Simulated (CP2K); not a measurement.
**Inner-shell spectrum of 4-fluoropyridine**

Wanted: line positions and strengths at the C K edge of 4-fluoropyridine.

Calculated with CP2K 2026.2; linear-response TDDFT with core-valence separation, all-electron GAPW.

**1. The structure**

Bond lengths: F1–C2 1.340 Å, C2–C3 1.385 Å, C3–C4 1.381 Å, C4–N5 1.352 Å, N5–C6 1.352 Å, C2–C7 1.385 Å, C6–C7 1.381 Å, C3–H8 1.082 Å, C4–H9 1.086 Å, C6–H10 1.086 Å, C7–H11 1.082 Å. Angles: F1–C2–C3 119.4°, F1–C2–C7 119.4°, C3–C2–C7 121.1°, C2–C3–C4 117.3°, C2–C3–H8 121.0°, C4–C3–H8 121.7°, C3–C4–N5 123.6°, C3–C4–H9 121.2°, N5–C4–H9 115.2°, C4–N5–C6 117.1°, N5–C6–C7 123.6°, N5–C6–H10 115.2°, C7–C6–H10 121.2°, C2–C7–C6 117.3°.

**2. Geometry**

The start structure is a rough guess, built from the bonding pattern.

Input file run.inp:

```
&GLOBAL
  PROJECT mol
  RUN_TYPE GEO_OPT
  PRINT_LEVEL LOW
  PREFERRED_DIAG_LIBRARY SCALAPACK
&END GLOBAL
&MOTION
  &GEO_OPT
    OPTIMIZER BFGS
    MAX_ITER 60
    MAX_FORCE 6.0E-4
    MAX_DR 6.0E-3
    RMS_DR 3.0E-3
  &END GEO_OPT
&END MOTION
&FORCE_EVAL
  &DFT
    BASIS_SET_FILE_NAME BASIS_MOLOPT_UZH
    POTENTIAL_FILE_NAME POTENTIAL_UZH
    CHARGE 0
    &MGRID
      CUTOFF 320
      REL_CUTOFF 40
    &END MGRID
    &SCF
      EPS_SCF 1.0E-6
      MAX_SCF 60
    &END SCF
    &XC
      &XC_FUNCTIONAL PBE
      &END XC_FUNCTIONAL
    &END XC
  &END DFT
  &SUBSYS
    &CELL
      ABC 12 12 12
      PERIODIC XYZ
    &END CELL
    &TOPOLOGY
      &CENTER_COORDINATES
      &END CENTER_COORDINATES
    &END TOPOLOGY
    &COORD
      F    -1.000000    2.266400    0.044900
      C    -0.459300    1.041000    0.020600
      C    -1.287500   -0.069000    0.033400
      C    -0.682700   -1.310000    0.007300
      N     0.656900   -1.488800   -0.029500
      C     1.427500   -0.377900   -0.040800
      C     0.918500    0.905400   -0.016800
      H    -2.363600    0.039200    0.062700
      H    -1.271800   -2.222700    0.015400
      H     2.498400   -0.557400   -0.070500
      H     1.563700    1.773800   -0.026700
    &END COORD
    &KIND F
      BASIS_SET TZV2P-MOLOPT-PBE-GTH-q7
      POTENTIAL GTH-PBE-q7
    &END KIND
    &KIND C
      BASIS_SET TZV2P-MOLOPT-PBE-GTH-q4
      POTENTIAL GTH-PBE-q4
    &END KIND
    &KIND N
      BASIS_SET TZV2P-MOLOPT-PBE-GTH-q5
      POTENTIAL GTH-PBE-q5
    &END KIND
    &KIND H
      BASIS_SET TZV2P-MOLOPT-PBE-GTH-q1
      POTENTIAL GTH-PBE-q1
    &END KIND
  &END SUBSYS
&END FORCE_EVAL
```

Started as:

```bash
$ OMP_NUM_THREADS=2 cp2k.psmp -i run.inp -o run.out
```

Numbers of over 12 decimals in the logs are rounded to 6 here.

Log:

```text
 [... set-up and first SCF ...]
    17 DIIS/Diag.  0.49E-06    1.0     0.00000088       -64.9852750740 -9.38E-13
  *** SCF run converged in    17 steps ***
  Electronic density on regular grids:        -36.0000000233       -0.0000000233
  Core density on regular grids:               35.9999999978       -0.0000000022
  Total charge density on r-space grids:       -0.0000000255
  Total charge density g-space grids:          -0.0000000255
  Overlap energy of the core charge distribution:               2.80772e-06
[...]
Total charge density on r-space grids:        0.0000015331
  Total charge density g-space grids:           0.0000015331
  Overlap energy of the core charge distribution:               2.30903e-06
  Self energy of the core charge distribution:               -161.484587
  Core Hamiltonian energy:                                     48.114046
  Hartree energy:                                              65.645155
  Exchange-correlation energy:                                -17.261855
  Total energy:                                               -64.987239
 ENERGY| Total FORCE_EVAL ( QS ) energy [hartree]            -64.987239
```

It took 4 min on 2 threads of Arm Neoverse V2, shared host; peak memory 0.98 GiB; 6.8 min of CPU time.

The optimisation converged. Bond lengths (Å): F1–C2 1.363, C2–C3 1.390, C2–C7 1.390, C3–C4 1.400, C4–N5 1.345, N5–C6 1.346, C6–C7 1.399, C–H 1.088 to 1.093.

**3. C K edge, PBEh(45%), aug-cc-pVDZ**

One atom of each bonding pattern is excited: C2 (bonded to 2 C and F), C3 (bonded to 2 C and H), counted 2 times and C4 (bonded to C, N and H), counted 2 times.

Input file run.inp:

```
&GLOBAL
  PROJECT mol
  RUN_TYPE ENERGY
  PRINT_LEVEL LOW
  PREFERRED_DIAG_LIBRARY SCALAPACK
&END GLOBAL
&FORCE_EVAL
  &DFT
    BASIS_SET_FILE_NAME EMSL_BASIS_SETS
    POTENTIAL_FILE_NAME POTENTIAL
    AUTO_BASIS RI_XAS MEDIUM
    CHARGE 0
    &MGRID
      CUTOFF 300
      REL_CUTOFF 50
      NGRIDS 5
    &END MGRID
    &QS
      METHOD GAPW
    &END QS
    &POISSON
      PERIODIC NONE
      PSOLVER WAVELET
    &END POISSON
    &SCF
      SCF_GUESS ATOMIC
      EPS_SCF 1.0E-07
      MAX_SCF 60
    &END SCF
    &XC
      &XC_FUNCTIONAL
        &HYB_GGA_XC_PBEH
          _BETA 0.45
        &END HYB_GGA_XC_PBEH
      &END XC_FUNCTIONAL
      &HF
        FRACTION 0.45
        &MEMORY
          MAX_MEMORY 4800
        &END MEMORY
      &END HF
    &END XC
    &XAS_TDP
      &DONOR_STATES
        DEFINE_EXCITED BY_INDEX
        ATOM_LIST 2 3 4
        STATE_TYPES 1s 1s 1s
        N_SEARCH 7
        LOCALIZE
      &END DONOR_STATES
      TAMM_DANCOFF T
      N_EXCITED 30
      GRID C 150 200
      &KERNEL
        RI_REGION 3
        &XC_FUNCTIONAL
          &HYB_GGA_XC_PBEH
            _BETA 0.45
          &END HYB_GGA_XC_PBEH
        &END XC_FUNCTIONAL
        &EXACT_EXCHANGE
          FRACTION 0.45
        &END EXACT_EXCHANGE
      &END KERNEL
    &END XAS_TDP
    &LOCALIZE
    &END LOCALIZE
  &END DFT
  &SUBSYS
    &CELL
      ABC 13 13 13
      PERIODIC NONE
    &END CELL
    &TOPOLOGY
      &CENTER_COORDINATES
      &END CENTER_COORDINATES
    &END TOPOLOGY
    &COORD
      F    -1.015685    2.295105    0.047451
      C    -0.466293    1.047614    0.023750
      C    -1.291057   -0.071340    0.037788
      C    -0.663572   -1.322642    0.005195
      N     0.668469   -1.504548   -0.038105
      C     1.425167   -0.391310   -0.044786
      C     0.916481    0.911640   -0.015904
      H    -2.374508    0.026980    0.071501
      H    -1.271585   -2.230332    0.013072
      H     2.506262   -0.545898   -0.076371
      H     1.566322    1.784731   -0.023592
    &END COORD
    &KIND F
      BASIS_SET aug-cc-pVDZ
      POTENTIAL ALL
    &END KIND
    &KIND C
      BASIS_SET aug-cc-pVDZ
      POTENTIAL ALL
    &END KIND
    &KIND N
      BASIS_SET aug-cc-pVDZ
      POTENTIAL ALL
    &END KIND
    &KIND H
      BASIS_SET aug-cc-pVDZ
      POTENTIAL ALL
    &END KIND
  &END SUBSYS
&END FORCE_EVAL
```

Log:

```text
[banner, memory and clock lines left out]
 [... set-up lines ...]
 [... banner ...]
 TOTAL NUMBERS AND MAXIMUM NUMBERS
  Total number of            - Atomic kinds:                                   4
                             - Atoms:                                         11
                             - Shell sets:                                    76
                             - Shells:                                        83
                             - Primitive Cartesian functions:                147
                             - Cartesian basis functions:                    211
                             - Spherical basis functions:                    197
  Maximum angular momentum of the orbital basis functions:                     2
 SCF PARAMETERS         Density guess:                                    ATOMIC
                        max_scf:                                              60
                        max_scf_history:                                       0
                        max_diis:                                              4
                        eps_scf:                                        1.00E-07
                        eps_scf_history:                                0.00E+00
                        eps_diis:                                       1.00E-01
                        eps_eigval:                                     1.00E-05
                        level_shift [a.u.]:                             0.000000
                        Mixing method:                           DIRECT_P_MIXING
                        No outer SCF
 Extrapolation method: initial_guess
 Number of electrons:                                                         50
 Number of occupied orbitals:                                                 25
 Number of molecular orbitals:                                                25
 Number of orbital functions:                                                197
 Number of independent orbital functions:                                    197
 SCF WAVEFUNCTION OPTIMIZATION
  Step     Update method      Time    Convergence         Total energy    Change
     1 P_Mix/Diag. 0.40E+00   15.0     1.30532784      -349.2267428253 -3.49E+02
     2 P_Mix/Diag. 0.40E+00    2.8     0.80976461      -348.1797689219  1.05E+00
     3 P_Mix/Diag. 0.40E+00    2.8     0.51254789      -347.6987036586  4.81E-01
     4 P_Mix/Diag. 0.40E+00    2.8     0.32136729      -347.4657541551  2.33E-01
     5 P_Mix/Diag. 0.40E+00    2.8     0.20412684      -347.3466880614  1.19E-01
     6 P_Mix/Diag. 0.40E+00    2.8     0.13143506      -347.2829378418  6.38E-02
     7 P_Mix/Diag. 0.40E+00    2.8     0.08370489      -347.2475522966  3.54E-02
     8 DIIS/Diag.  0.19E-02    2.8     0.07446584      -347.2273932669  2.02E-02
     9 DIIS/Diag.  0.17E-03    2.8     0.00019862      -347.1987876946  2.86E-02
    10 DIIS/Diag.  0.12E-03    2.9     0.00065871      -347.1987877745 -7.99E-08
    11 DIIS/Diag.  0.12E-03    2.9     0.00030987      -347.1987878288 -5.43E-08
    12 DIIS/Diag.  0.12E-04    3.0     0.00005593      -347.1987878461 -1.72E-08
    13 DIIS/Diag.  0.82E-05    3.0     0.00000831      -347.1987878465 -4.60E-10
    14 DIIS/Diag.  0.54E-05    2.9     0.00000253      -347.1987878466 -6.03E-11
    15 DIIS/Diag.  0.14E-05    2.9     0.00000145      -347.1987878466 -2.71E-11
    16 DIIS/Diag.  0.57E-06    2.9     0.00000088      -347.1987878466 -3.41E-12
    17 DIIS/Diag.  0.50E-06    2.9     0.00000020      -347.1987878466  2.27E-13
    18 DIIS/Diag.  0.20E-06    2.8     0.00000009      -347.1987878466 -4.55E-13
  *** SCF run converged in    18 steps ***
  Electronic density on regular grids:        -35.7480070716       14.2519929284
  Core density on regular grids:               50.0000000000       -0.0000000000
  Hard and soft densities (Lebedev):         -248.4092343309     -234.1572421144
  Total Rho_soft + Rho1_hard - Rho1_soft      -49.9999992881
  Total charge density (r-space):               0.0000007119
  Total Rho_soft + Rho0_soft (g-space):         0.0000005589
  Overlap energy of the core charge distribution:               9.15876e-06
  Self energy of the core charge distribution:               -303.568595
  Core Hamiltonian energy:                                    -47.094453
  Hartree energy:                                              98.215881
  Exchange-correlation energy:                                 -9.782574
  Hartree-Fock Exchange energy:                               -19.775392
  GAPW| Exc from hard and soft atomic rho1:                   -16.015189
  GAPW| local Eh = 1 center integrals:                        -49.178475
  Total energy:                                              -347.198788
  !===========================================================================!
  !                              XAS TDP                                      !
  !    Starting TDDFPT driven X-rays absorption spectroscopy calculations     !
  !===========================================================================!
  # Create and initialize the XAS_TDP environment
 LOCALIZE| The spread relative to a set of orbitals is computed
 LOCALIZE| Orbitals to be localized: Those with index between          1 and        7
 LOCALIZE| Spread defined by the Berry phase operator
 LOCALIZE| Optimal unitary transformation generated by Jacobi algorithm
  XAS_TDP| Reference calculation: Restricted Closed-Shell Kohn-Sham
  XAS_TDP| Tamm-Dancoff Approximation (TDA): On
  XAS_TDP| Transition Dipole Representation: VELOCITY
  XAS_TDP| EPS_PGF_XAS: 1.0E-05 (= EPS_PGF_ORB)
  XAS_TDP| EPS_FILTER: 1.0E-10
  XAS_TDP| Radial Grid(s) Info: Kind,  na,  nr
                                   C, 150, 200
  XAS_TDP| RI Region's Radius:  3.00 Ang
  XAS_TDP| XC Kernel Functional(s) used for the kernel:
 [... set-up lines ...]
  XAS_TDP| Exact Exchange Kernel: Yes
  EXACT_EXCHANGE| Scale: 0.450
  EXACT_EXCHANGE| Potential : Coulomb
  EXACT_EXCHANGE| EPS_SCREENING: 1.0E-08
  XAS_TDP| Overlap matrix occupation:  1.00
  # Localizing core orbitals for better identification
    Spread Functional     sum_in -w_i ln(|z_in|^2)    sum_in w_i(1-|z_in|^2)
                          sum_in w_i(1-|z_in|^2)/n
    Initial Spread (Berry) :                 0.8199861501        0.8185014465
                                             0.1169287781
    Localization by iterative Jacobi rotation
    Localization  for spin   1 converged in      2 iterations
    Spread Functional     sum_in -w_i ln(|z_in|^2)    sum_in w_i(1-|z_in|^2)
                          sum_in w_i(1-|z_in|^2)/n
    Total Spread (Berry) :                   0.6048399826        0.6042384051
                                             0.0863197722
  # Diagonalize localized MOs wrt the KS matrix in the subspace of each excited
    atom for better donor state identification.
  # Assign the relevant subset of the    7  lowest energy MOs to excited atoms
                    Associated    Associated        Distance to   MO spread (Ang^2)
  Spin  MO index    atom index     atom kind    MO center (Ang)   -w_i ln(|z_ij|^2)
     1         3             2             C          1.433E-04           2.755E-02
     1         4             4             C          5.551E-05           2.756E-02
     1         6             3             C          2.890E-05           2.757E-02
  # Integrating the xc kernel on the atomic grids ...
      Excited atom, natoms in RI_REGION:
                 2                    9
                 3                    9
                 4                    8
  # Computing the RI 3-center Coulomb integrals ...
  # Computing the RI 3-center Exchange integrals for batch    1(/   2) of 2 atoms of kind: C
  # Start of calculations for donor state of type 1s for atom   3 of kind C
    The following localized MO(s) have been associated with the donor state(s)
    based on the overlap with the components of a minimal STO basis:
                                             Spin   MO index     overlap(sum)
                                                1          6          0.98327
    The next best overlap for spin 1 is 0.00000 for MO with index    1
    Mulliken population analysis retricted to the associated MO(s) yields:
                                                  Spin  MO index     charge
                                                     1         6      0.982
    Calculations done:
    First singlet XAS excitation energy (eV):                281.618984
  # Start of calculations for donor state of type 1s for atom   4 of kind C
    The following localized MO(s) have been associated with the donor state(s)
    based on the overlap with the components of a minimal STO basis:
                                             Spin   MO index     overlap(sum)
                                                1          4          0.98588
    The next best overlap for spin 1 is 0.00000 for MO with index    1
    Mulliken population analysis retricted to the associated MO(s) yields:
                                                  Spin  MO index     charge
                                                     1         4      0.985
    Calculations done:
    First singlet XAS excitation energy (eV):                281.748979
  # Computing the RI 3-center Exchange integrals for batch    2(/   2) of 1 atoms of kind: C
  # Start of calculations for donor state of type 1s for atom   2 of kind C
    The following localized MO(s) have been associated with the donor state(s)
    based on the overlap with the components of a minimal STO basis:
                                             Spin   MO index     overlap(sum)
                                                1          3          0.98735
    The next best overlap for spin 1 is 0.00000 for MO with index    1
    Mulliken population analysis retricted to the associated MO(s) yields:
                                                  Spin  MO index     charge
                                                     1         3      0.987
    Calculations done:
    First singlet XAS excitation energy (eV):                283.416944
  !===========================================================================!
  !     End of TDDFPT driven X-rays absorption spectroscopy calculations      !
  !===========================================================================!
 ENERGY| Total FORCE_EVAL ( QS ) energy [hartree]           -347.198788
```

The job ended after 79 s (2 threads; peak memory 2.1 GiB).

197 basis functions. The leading line of an atom is its first one with 35 % of the strongest within 2.5 eV of its lowest line over the strength cut. The first lines with a strength over 0.0015, states within 0.01 eV together:

| atom | energy (eV) | states | strength, one atom |
| --- | --- | --- | --- |
| C2 (bonded to 2 C and F) | 283.42 | 1 | 0.0631 |
|  | 286.42 | 1 | 0.0468 |
|  | 288.72 | 1 | 0.0016 |
|  | 289.36 | 1 | 0.0050 |
|  | 289.66 | 1 | 0.0060 |
|  | 290.40 | 1 | 0.0047 |
|  | 290.56 | 1 | 0.0032 |
| C3 (bonded to 2 C and H), 2 alike | 281.62 | 1 | 0.0485 |
|  | 284.67 | 1 | 0.0133 |
|  | 285.50 | 1 | 0.0020 |
|  | 286.14 | 1 | 0.0017 |
|  | 286.37 | 1 | 0.0050 |
|  | 287.16 | 1 | 0.0024 |
|  | 287.38 | 1 | 0.0018 |
| C4 (bonded to C, N and H), 2 alike | 281.75 | 1 | 0.0580 |
|  | 285.49 | 1 | 0.0121 |
|  | 286.50 | 1 | 0.0023 |
|  | 287.15 | 1 | 0.0040 |
|  | 287.73 | 1 | 0.0029 |
|  | 287.98 | 1 | 0.0050 |
|  | 288.35 | 1 | 0.0103 |

On this uncorrected scale the thresholds (GW2X ionisation energy less its shift, from the run below) lie at C2 289.2, C3 286.7 and C4 287.5 eV; lines above them are discretised continuum.

Broadened with Gaussians of full width 0.5 eV, alike atoms added (oscillator strength per eV; rows of zeros left out):

| E (eV) | sum | C2 | C3 | C4 |
| --- | --- | --- | --- | --- |
| 281.00 | 0.003 | 0.000 | 0.003 | 0.000 |
| 281.25 | 0.055 | 0.000 | 0.041 | 0.014 |
| 281.50 | 0.265 | 0.000 | 0.155 | 0.110 |
| 281.75 | 0.367 | 0.000 | 0.150 | 0.217 |
| 282.00 | 0.146 | 0.000 | 0.037 | 0.109 |
| 282.25 | 0.016 | 0.000 | 0.002 | 0.014 |
| 282.50 | 0.001 | 0.000 | 0.000 | 0.000 |
| 282.75 | 0.001 | 0.001 | 0.000 | 0.000 |
| 283.00 | 0.018 | 0.018 | 0.000 | 0.000 |
| 283.25 | 0.087 | 0.087 | 0.000 | 0.000 |
| 283.50 | 0.109 | 0.109 | 0.000 | 0.000 |
| 283.75 | 0.035 | 0.035 | 0.000 | 0.000 |
| 284.00 | 0.004 | 0.003 | 0.000 | 0.001 |
| 284.25 | 0.008 | 0.000 | 0.007 | 0.000 |
| 284.50 | 0.037 | 0.000 | 0.037 | 0.000 |
| 284.75 | 0.046 | 0.000 | 0.046 | 0.000 |
| 285.00 | 0.018 | 0.000 | 0.015 | 0.003 |
| 285.25 | 0.029 | 0.000 | 0.005 | 0.024 |
| 285.50 | 0.054 | 0.000 | 0.008 | 0.045 |
| 285.75 | 0.031 | 0.001 | 0.009 | 0.021 |
| 286.00 | 0.030 | 0.012 | 0.014 | 0.003 |
| 286.25 | 0.091 | 0.063 | 0.024 | 0.005 |
| 286.50 | 0.112 | 0.082 | 0.020 | 0.009 |
| 286.75 | 0.047 | 0.027 | 0.011 | 0.008 |
| 287.00 | 0.031 | 0.002 | 0.015 | 0.014 |
| 287.25 | 0.038 | 0.000 | 0.021 | 0.017 |
| 287.50 | 0.039 | 0.000 | 0.024 | 0.014 |
| 287.75 | 0.048 | 0.001 | 0.024 | 0.024 |
| 288.00 | 0.067 | 0.000 | 0.029 | 0.037 |
| 288.25 | 0.083 | 0.000 | 0.032 | 0.050 |
| 288.50 | 0.061 | 0.002 | 0.023 | 0.036 |
| 288.75 | 0.046 | 0.004 | 0.020 | 0.022 |
| 289.00 | 0.065 | 0.005 | 0.023 | 0.036 |
| 289.25 | 0.082 | 0.011 | 0.028 | 0.044 |
| 289.50 | 0.081 | 0.016 | 0.035 | 0.030 |
| 289.75 | 0.046 | 0.012 | 0.018 | 0.015 |
| 290.00 | 0.025 | 0.005 | 0.003 | 0.016 |
| 290.25 | 0.026 | 0.010 | 0.002 | 0.014 |
| 290.50 | 0.030 | 0.016 | 0.006 | 0.008 |
| 290.75 | 0.050 | 0.012 | 0.018 | 0.021 |
| 291.00 | 0.110 | 0.008 | 0.044 | 0.057 |
| 291.25 | 0.122 | 0.012 | 0.042 | 0.067 |

(Continued in part 2 of 2.)

[Banner, clock and machine lines of the logs are left out without a mark of their own.]

[Logs are printed without paths, hosts, clocks, repeated set-up lines and the standing remarks that a program may print on its own settings, such as how far it seeks lower states.]

[Hosts, paths, dates, database ids (printed as entryN), source tags and the programs' standing remarks are cut or masked in the printed files.]
